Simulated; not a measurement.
# Simulated STM of 1T-BiSBr, 3 layers, AA, part 2 of 3

Wanted: filled- and empty-state images of 1T-BiSBr, 3 layers, AA.

Plane-wave DFT, r2SCAN-D4, built-in PAW (the session's first sound run).

So far. Step 2 (Relaxation): The lattice constant a goes from 4.156 to 4.060 Å.

### 3. Band densities for the images

This step: plane-wave DFT, r2SCAN-D4, built-in PAW; Tersoff-Hamann images.

In the Tersoff-Hamann model the current follows the density of the states between the Fermi level and the bias, at the tip's place. That density is a faint tail, so the mesh is dense, empty bands are added and converged tightly, and narrow windows give the spectrum.

The cell differs from the one that the last finished run ended in (c 60.800 → 33.063 Å).

Contents of input.yaml:

```yaml
crystal:
  lattice:
    - [4.0599649721, 0.0, 0.0]
    - [-2.0299824861, 3.5160328043, 0.0]
    - [0.0, 0.0, 33.0631771088]
  atoms:
    - { symbol: Br, position: [0.6666666667, 0.3333333333, 0.2570835819] }
    - { symbol: Bi, position: [0.0, 0.0, 0.3161167317] }
    - { symbol: S, position: [0.3333333333, 0.6666666667, 0.3582752931] }
    - { symbol: Br, position: [0.6666666667, 0.3333333333, 0.4494679809] }
    - { symbol: Bi, position: [0.0, 0.0, 0.5084424431] }
    - { symbol: S, position: [0.3333333333, 0.6666666667, 0.5505602229] }
    - { symbol: Br, position: [0.6666666667, 0.3333333333, 0.6417679055] }
    - { symbol: Bi, position: [0.0, 0.0, 0.7007543189] }
    - { symbol: S, position: [0.3333333333, 0.6666666667, 0.7429164181] }
kpoints:
  mp_grid: { grid: [18, 18, 1] }
hamiltonian:
  xc: r2scan
  dispersion: d4
scf:
  occupations: { method: fermi_dirac, width: 0.05 }
  convergence: { dr2_threshold: 1.0e-09 }
  n_extra_bands: 16
efield:
  axis: 3
  dipole_correction: true
  ramp_position: 0.97
  ramp_width: 0.06
output:
  band_densities:
    - { e_range: [-0.8, 0] }
    - { e_range: [-2.0, 0] }
    - { e_range: [-3.0, 0] }
    - { e_range: [0, 0.8] }
    - { e_range: [0, 2.0] }
    - { e_range: [0, 3.0] }
    - { e_range: [-3.0, -2.8] }
    - { e_range: [-2.8, -2.6] }
    - { e_range: [-2.6, -2.4] }
    - { e_range: [-2.4, -2.2] }
    - { e_range: [-2.2, -2.0] }
    - { e_range: [-2.0, -1.8] }
    - { e_range: [-1.8, -1.6] }
    - { e_range: [-1.6, -1.4] }
    - { e_range: [-1.4, -1.2] }
    - { e_range: [-1.2, -1.0] }
    - { e_range: [-1.0, -0.8] }
    - { e_range: [-0.8, -0.6] }
    - { e_range: [-0.6, -0.4] }
    - { e_range: [-0.4, -0.2] }
    - { e_range: [-0.2, 0.0] }
    - { e_range: [0.0, 0.2] }
    - { e_range: [0.2, 0.4] }
    - { e_range: [0.4, 0.6] }
    - { e_range: [0.6, 0.8] }
    - { e_range: [0.8, 1.0] }
    - { e_range: [1.0, 1.2] }
    - { e_range: [1.2, 1.4] }
    - { e_range: [1.4, 1.6] }
    - { e_range: [1.6, 1.8] }
    - { e_range: [1.8, 2.0] }
    - { e_range: [2.0, 2.2] }
    - { e_range: [2.2, 2.4] }
    - { e_range: [2.4, 2.6] }
    - { e_range: [2.6, 2.8] }
    - { e_range: [2.8, 3.0] }
  band_residual_tolerance: 0.0001
  dos: { projected: true, e_range: [-5, 4] }
  write_potential: true
  write_density: true
  volumetric_format: npy
```

Launch:

```
dft run input.yaml --threads 4 --pin off --max-ram 6144MiB --backend cpu --events-out ev --progress --plain --runs-dir out
```

Numbers of over 12 decimals in the logs are rounded to 6 here.

Output:

```text
[...]
Crystal: 9 atoms, lattice volume = 471.976 Å³
Basis set: ecut = 500 eV, 12091 PW (Γ), exchange–correlation on 120×120×972 points (64 copies of the dense FFT grid, shifted against one another)
Bands: 58, of which v1, the nominal top of the filled ones, is band 42 counted from 1 (41 counted from 0)
Symmetry: 6 space group operations
[...]
k-points: 37 of 324 (time reversal used)
[...]
SCF iter   1: F=—  HF=-48335.475478 eV  |F-HF|=—  |Δ(HF+E_count)|=         —  Δρ=3.15e-3  dr2=9.80e-2  dr2_τ=3.22e-2  ethr=1.77e-3  p=0.035 e·Å  D=1.35e-2 V/Å  ΔV_dip=-0.45 eV  dr2_dipole=2.14e-3  V_vac-E_F(+/−)=5.43/5.88 eV  ⟨swp⟩=12.0  Hψ=11667  notcnv=0  defer=46
efield: sawtooth ramp at fractional position 0.9700 (set: `efield.ramp_position`, or a place that a band, a saddle search or an elastic batch's reference lends), width 0.0600; the density the first Hamiltonian is built on has a dipole p = 0.035 e·Å; the dipole correction subtracts the counter field D = 1.35e-2 V/Å, which shifts the + side's vacuum level by -0.45 eV against the − side's; the planar-averaged density in the ramp window peaks in size at 1.3e-5 e/Å³
[...]
SCF iter   2: F=—  HF=-48335.509946 eV  |F-HF|=—  |Δ(HF+E_count)|=   3.45e-2  Δρ=1.65e-3  dr2=2.36e-2  dr2_τ=1.06e-3  ethr=1.17e-4  p=0.054 e·Å  D=2.06e-2 V/Å  ΔV_dip=-0.68 eV  dr2_dipole=7.87e-3  V_vac-E_F(+/−)=5.30/5.99 eV  ⟨swp⟩=2.3  Hψ=3814  notcnv=0  defer=259
[...]
SCF iter  14: F=-48335.510328 eV  HF=-48335.510328 eV  |F-HF|=0.00e0  |Δ(HF+E_count)|=   4.82e-9  Δρ=3.01e-8  dr2=2.32e-11  dr2_τ=2.52e-13  ethr=1.00e-12  p=0.020 e·Å  D=7.58e-3 V/Å  ΔV_dip=-0.25 eV  dr2_dipole=3.15e-12  V_vac-E_F(+/−)=5.54/5.79 eV  ⟨swp⟩=7.8  Hψ=7342  notcnv=0
SCF 1 converged in 14 iterations: F = -48335.510328 eV  dr2 = 2.32e-11
[...]
SCF converged after 14 iterations
an eigenvalue changed by more than its tolerance at an iteration that met the thresholds in force, so the SCF went on 2 times, its first undamped step at iteration 12: the last check found none over its tolerance
Free energy (F): -48335.510328 eV
[...]
Internal energy: -48335.510328 eV  (E = F + TS)
E sigma→0 (E₀):  -48335.510328 eV
Fermi energy:    1.014824 eV
Dipole field:    D = 0.007585 V/Å  (p = 0.019784 e·Å, saw-weighted, corrected)
Work function:   Φ+ = 5.5439 eV   Φ− = 5.7947 eV
Levels:          The Fermi level and band energies are counted from a zero that moves with the ramp; work functions are not
[...]
--- Band table (eV; the first three rows and the last of 37) ---
  k-point 0: bands = [... 38 lower, -1.1098, -0.7499, -0.4124, -0.1866, 1.9081, 2.0023, 2.0806, 3.1042, ... 12 higher]
  k-point 1: bands = [... 38 lower, -1.0972, -0.6313, -0.3234, -0.1166, 2.0061, 2.1068, 2.1992, 3.1076, ... 12 higher]
  k-point 2: bands = [... 38 lower, -1.0817, -0.4151, -0.1987, -0.0480, 2.2324, 2.3464, 2.4665, 3.1015, ... 12 higher]
  k-point 36: bands = [... 38 lower, -1.1801, -0.7379, -0.5008, -0.2736, 3.5672, 3.9138, 3.9461, 4.2337, ... 12 higher]
--- Band densities, each state counted as filled ---
  window                                       electrons  max residual (eV)  cut levels
  e_range: [-0.8, 0]                            0.000000                  -           0
  e_range: [-2, 0]                              5.870370             2.1e-6           0
  e_range: [-3, 0]                             18.475309             2.1e-6           0
  e_range: [0, 0.8]                             0.000000                  -           0
  e_range: [0, 2]                               2.925926             1.7e-5           0
  e_range: [0, 3]                              10.333333             2.2e-5           0
  e_range: [-3, -2.8]                           2.185185             1.8e-6           0
  e_range: [-2.8, -2.6]                         2.148148             1.7e-6           0
  e_range: [-2.6, -2.4]                         3.611111             1.6e-6           0
  e_range: [-2.4, -2.2]                         3.283951             1.7e-6           0
  e_range: [-2.2, -2]                           1.376543             1.4e-6           0
  e_range: [-2, -1.8]                           0.462963             1.5e-6           0
  e_range: [-1.8, -1.6]                         1.222222             1.5e-6           0
  e_range: [-1.6, -1.4]                         1.796296             1.5e-6           0
  e_range: [-1.4, -1.2]                         1.648148             2.1e-6           0
  e_range: [-1.2, -1]                           0.740741             2.1e-6           0
  e_range: [-1, -0.8]                           0.000000                  -           0
  e_range: [-0.8, -0.6]                         0.000000                  -           0
  e_range: [-0.6, -0.4]                         0.000000                  -           0
  e_range: [-0.4, -0.2]                         0.000000                  -           0
  e_range: [-0.2, 0]                            0.000000                  -           0
  e_range: [0, 0.2]                             0.000000                  -           0
  e_range: [0.2, 0.4]                           0.000000                  -           0
  e_range: [0.4, 0.6]                           0.000000                  -           0
  e_range: [0.6, 0.8]                           0.000000                  -           0
  e_range: [0.8, 1]                             0.049383             1.1e-5           0
  e_range: [1, 1.2]                             0.117284             1.6e-5           0
  e_range: [1.2, 1.4]                           0.259259             1.3e-5           0
  e_range: [1.4, 1.6]                           0.407407             1.5e-5           0
  e_range: [1.6, 1.8]                           0.962963             1.6e-5           0
  e_range: [1.8, 2]                             1.129630             1.7e-5           0
  e_range: [2, 2.2]                             1.283951             2.1e-5           0
  e_range: [2.2, 2.4]                           1.271605             2.1e-5           0
  e_range: [2.4, 2.6]                           1.530864             2.2e-5           0
  e_range: [2.6, 2.8]                           1.148148             1.9e-5           0
  e_range: [2.8, 3]                             2.172840             2.2e-5           0
```

Elapsed: 3.3 min, on 4 threads of Arm Neoverse N1, shared host; peak memory 2.5 GiB.

Reading the cycles: dr2 is the Hartree energy of the density residual (eV), the measure of convergence; HF is the Harris–Foulkes estimate of the energy, which meets the free energy F at convergence.

This step gave:

| Property | Result |
| --- | --- |
| gap on the k-mesh | 1.943 eV |
| dipole along the normal | 0.01978 e·Å |
| decay constant at -2 V | 1.454 Å⁻¹ |
| decay constant at -3 V | 1.519 Å⁻¹ |
| decay constant at +2 V | 1.130 Å⁻¹ |
| decay constant at +3 V | 1.077 Å⁻¹ |
| step between the vacuum levels | -0.2508 eV |
| ionisation energy, upper face | 6.594 eV |
| electron affinity, upper face | 4.651 eV |
| ionisation energy, lower face | 6.845 eV |

Tip height over the top atom over a1 and a2. Constant current at the density 6.407e-05 e/Å^3, sample bias +2 V.

Values in Å, 12 rows by 16 columns, each cell a mean:
```
2.98 2.98 2.99 3.00 3.01 3.03 3.04 3.04 3.04 3.03 3.02 3.01 2.99 2.99 2.98 2.98
2.98 2.99 3.01 3.03 3.06 3.07 3.08 3.09 3.08 3.06 3.04 3.02 3.00 2.98 2.98 2.98
2.99 3.01 3.04 3.07 3.10 3.11 3.12 3.11 3.09 3.07 3.04 3.01 2.99 2.97 2.97 2.97
3.00 3.03 3.07 3.10 3.12 3.13 3.13 3.12 3.09 3.05 3.02 2.99 2.96 2.95 2.96 2.97
3.01 3.05 3.08 3.11 3.13 3.13 3.12 3.09 3.06 3.02 2.98 2.95 2.93 2.93 2.94 2.97
3.01 3.05 3.08 3.10 3.11 3.10 3.08 3.05 3.01 2.97 2.94 2.91 2.91 2.91 2.94 2.97
3.01 3.04 3.07 3.08 3.07 3.06 3.03 3.00 2.96 2.92 2.90 2.88 2.89 2.90 2.94 2.97
3.00 3.03 3.04 3.04 3.03 3.01 2.98 2.95 2.92 2.89 2.87 2.87 2.88 2.91 2.94 2.97
2.99 3.00 3.01 3.00 2.99 2.97 2.94 2.92 2.89 2.88 2.87 2.88 2.90 2.92 2.94 2.97
2.98 2.99 2.99 2.98 2.97 2.95 2.93 2.91 2.90 2.90 2.90 2.91 2.92 2.94 2.95 2.97
2.98 2.98 2.98 2.97 2.96 2.95 2.95 2.94 2.94 2.94 2.94 2.94 2.95 2.96 2.97 2.98
2.98 2.98 2.98 2.98 2.98 2.98 2.98 2.99 2.99 2.99 2.98 2.98 2.98 2.98 2.98 2.98
```
Columns: a1 from 0 to 0.967; rows upwards: a2 from 0 to 0.967.

Tip height over the top atom over a1 and a2. Constant current at the density 2.988e-06 e/Å^3, sample bias +3 V.

Ten even steps from '0' (4.95 Å) to '9' (5.06 Å), each cell a mean:
```
000112234455666666554432210000
001123345566777776654432210000
111234456777888777655432211000
123345667888888877655432211111
233456778899999887655432211112
344567889999999887654432211122
445678899999999877654332222223
456778999999998876554332222234
566788999999988766543322222334
567788999998887665443322223345
567788888888776554433222233345
566777777777665543332222233445
556667776666554433322222233445
455556665555443332222222233344
444444444443333222222222233334
333333333333322222222222223333
222222222222222222222222222222
111111122222222222222222222222
111111111222233333333322221111
000000112223333444433332211100
000001112333444444444332211000
000001223344555555544332211000
```
Columns: a1 from 0 to 0.967; rows upwards: a2 from 0 to 0.967.

Tip height over the top atom over a1 and a2. Constant current at the density 1.364e-07 e/Å^3, sample bias -2 V.

Ten even steps from '_' (4.90 Å) to '@' (5.10 Å), each cell a mean:
```
______....::----==++++****************++++==----::....______
____..::::--==++++****############****++++==----::....______
....::::--==++****####%%%%%%%%%%####****++==----::....______
..::--====++**####%%%%%%@@%%%%%%%%####**++==----::..........
::--==++++**##%%%%@@@@@@@@@@@@%%%%####**++==----::........::
--==++****##%%%%@@@@@@@@@@@@@@%%%%##****++==----::::::::::--
==++****##%%%%@@@@@@@@@@@@@@@@%%%%##**++====--::::::::::----
++++**##%%%%@@@@@@@@@@@@@@@@%%%%##****++==----::::::::----==
++**####%%%%@@@@@@@@@@@@@@%%%%####**++====----::::::----====
++**####%%%%@@@@@@@@@@@@%%%%##****++====----::::::------==++
****####%%%%%%%%%%%%%%%%####****++====------::::::----====++
****########%%%%%%######****++++====----::::::::::----====++
++******############****++++++====----::::::::::------====++
++++++************++++++======------::::::::::::------======
====++++++++++++========--------::::::::::::::::::------====
--==============------------::::::::::::::::::::::----------
------------------::::::::::::::::::::::::::::::::::::::::--
::::::::::::::::::::::::::::::--------------::::::::::::::::
................::::::::----------------------::::::::......
__________......::::::------============------::::::......__
__________....::::----======++++++++======----::::....______
________....::::--====++++++++++++++++++====----::....______
```
Columns: a1 from 0 to 0.967; rows upwards: a2 from 0 to 0.967.

Tip height over the top atom over a1 and a2. Constant current at the density 1.102e-04 e/Å^3, sample bias -3 V.

Ten even steps from '0' (2.70 Å) to '9' (3.25 Å), each cell a mean:
```
001123345566677776665543321000
011234556677777777766543321100
122345667788888887766543321101
234456778889999888776543221111
345567788999999988766543221112
455678899999999988765543221223
456788999999999887765432212233
567788999999999887654332212234
567889999999998876544321112345
667889999999887765443211122345
667888999988877654432111122345
667788888887766543211000123345
567777777776654432110000123345
566667766665543321000000122345
555566655544332110000000122334
444555444433221100000001122333
333333333222211110000111112223
222222222221111111111111112222
111111111122222222222222211111
000111112223333343333332221111
000011122334444555444433221100
000012233445556665555443221100
```
Columns: a1 from 0 to 0.967; rows upwards: a2 from 0 to 0.967.

The density is 0 e/Å³ all over the map of a1 and a2.

Table of local density of states 4 A over the top atom by energy, zero at the Fermi level of the run, which the smearing sets inside the gap; values in e/(Å³ eV):

```
energy (eV)  mean over the cell  over S (atom 9)  over Bi (atom 8)
      -2.90              2.9e-6           5.0e-6            2.1e-6
      -2.70              2.1e-6           4.0e-6            1.4e-6
      -2.50              6.1e-6           1.1e-5            4.2e-6
      -2.30              1.8e-6           3.3e-6            1.2e-6
      -2.10              6.3e-7           9.6e-7            3.8e-7
      -1.90              8.8e-7           1.9e-6            8.1e-8
      -1.70              3.0e-6           4.9e-6            2.0e-6
      -1.50              3.3e-6           5.7e-6            2.2e-6
      -1.30              4.6e-6           7.8e-6            3.1e-6
      -1.10              1.9e-7           2.8e-7            1.5e-7
      -0.90                   0                0                 0
      -0.70                   0                0                 0
      -0.50                   0                0                 0
      -0.30                   0                0                 0
      -0.10                   0                0                 0
       0.10                   0                0                 0
       0.30                   0                0                 0
       0.50                   0                0                 0
       0.70                   0                0                 0
       0.90              5.0e-8           9.0e-9            9.1e-8
       1.10              1.3e-7           6.0e-8            1.9e-7
       1.30              1.8e-6           1.6e-6            2.1e-6
       1.50              7.0e-6           7.6e-6            6.8e-6
       1.70              1.3e-5           1.6e-5            1.2e-5
       1.90              1.2e-5           1.7e-5            1.1e-5
       2.10              1.7e-5           2.0e-5            1.6e-5
       2.30              1.7e-5           2.2e-5            1.6e-5
       2.50              1.4e-5           1.7e-5            1.1e-5
       2.70              1.9e-5           2.4e-5            1.5e-5
       2.90              2.6e-5           3.5e-5            1.6e-5
```

States from 0 to 0.8 eV. The planar mean of the window's density stays at 0 e/Å³ for height over the top atom from 1.5 to 7 Å.

Projected DOS per atom over height of the atomic layer and energy from the Fermi level. Layers: Br Bi S Br Bi S Br Bi S from below.

Ten even steps from '0' (0.00 states/eV) to '9' (3.33 states/eV), each cell a mean:
```
031021010
163152042
052062173
041041041
031041041
020020030
000000010
000000000
000000000
000000000
000000000
000000000
104102001
213214215
202101101
907806805
603604705
201302302
422412311
322422422
222222211
111221221
```
Columns: height of the atomic layer (Å) from 8.5 to 24.6 (not evenly spaced); rows upwards: energy from the Fermi level (eV) from -4.97 to 3.92.

Band density in the ca plane at fractional y = 0.000, with atoms of Bi within 0.2 Å of it.

Ten even steps from '0' (-0.039 Å⁻³) to '9' (0.075 Å⁻³), each cell a mean:
```
33333333333333334794354333333333335962554333
33333333333333333588654334333333334787543343
33333333333333443456543444433334433466434444
33333333333334554334444565443344544344445555
33333333333344665433345676543345654433456775
33333333333345665433445777543345664433456776
33333333333344554433345666543345554333445665
33333333333334444344444455433344443444444554
33333333333333333468654344433333334577543444
33333333333333334696554333333333335885544333
33333333333333334791164333333333346950554333
```
Columns run along c (16.0 Å, from fractional 0.10 to 0.58 of the cell), rows up along a (4.1 Å). Atoms in or near the plane, at fractional coordinates: Bi at (0.32, 0.00), Bi at (0.51, 0.00).

Band density in the ca plane at fractional y = 0.000, with atoms of Bi within 0.2 Å of it.

Ten even steps from '0' (0.00 Å⁻³) to '9' (0.14 Å⁻³), each cell a mean:
```
00000000000000000000014412310000000000025313
00000000000000000011113543211110000011124543
00000000000000000122221233222221000122212332
00000000000000001246542111245432111345421112
00000000000000001369963101357753112478742012
00000000000000001379963101357753112479742112
00000000000000001357752111346642111367631112
00000000000000000134431122233321101234321122
00000000000000000111112443211111000111113443
00000000000000000000014533211000000000025423
00000000000000000000015402410000000000035104
```
Columns run along c (16.0 Å, from fractional 0.04 to 0.53 of the cell), rows up along a (4.1 Å). Atoms in or near the plane, at fractional coordinates: Bi at (0.32, 0.00), Bi at (0.51, 0.00).

Band density in the ca plane at fractional y = 0.000, with atoms of Bi within 0.2 Å of it.

Values in units of 1e-2 Å⁻³, 6 rows by 16 columns, each cell a mean:
```
0.0 0.0 0.0 0.0 0.0 0.0 0.2 1.6 2.9 2.0 4.0 0.6 0.2 0.8 4.0 1.9
0.0 0.0 0.0 0.0 0.0 0.0 0.2 0.5 1.6 1.7 1.4 0.3 0.2 0.3 1.5 2.1
0.0 0.0 0.0 0.0 0.0 0.1 0.3 0.3 0.3 0.5 0.5 0.2 0.3 0.5 0.3 0.7
0.0 0.0 0.0 0.0 0.0 0.1 0.2 0.3 0.5 0.7 0.6 0.2 0.2 0.4 0.4 0.9
0.0 0.0 0.0 0.0 0.0 0.0 0.1 0.8 2.1 2.0 2.1 0.4 0.2 0.4 2.3 2.2
0.0 0.0 0.0 0.0 0.0 0.0 0.2 1.8 3.2 2.0 4.6 0.7 0.2 0.9 4.5 2.2
```
Columns run along c (16.0 Å, from fractional 0.04 to 0.53 of the cell), rows up along a (4.1 Å). Atoms in or near the plane, at fractional coordinates: Bi at (0.32, 0.00), Bi at (0.51, 0.00).

Over the biases and setpoints the corrugation runs from 0.11 to 0.58 Å.

(Part 2 of 3 ends here.)

[Logs are printed without paths, hosts, clocks, repeated set-up lines and the standing remarks that a program may print on its own settings, such as how far it seeks lower states.]

[Hosts, paths, dates, database ids (printed as entryN), source tags and the programs' standing remarks are cut or masked in the printed files.]
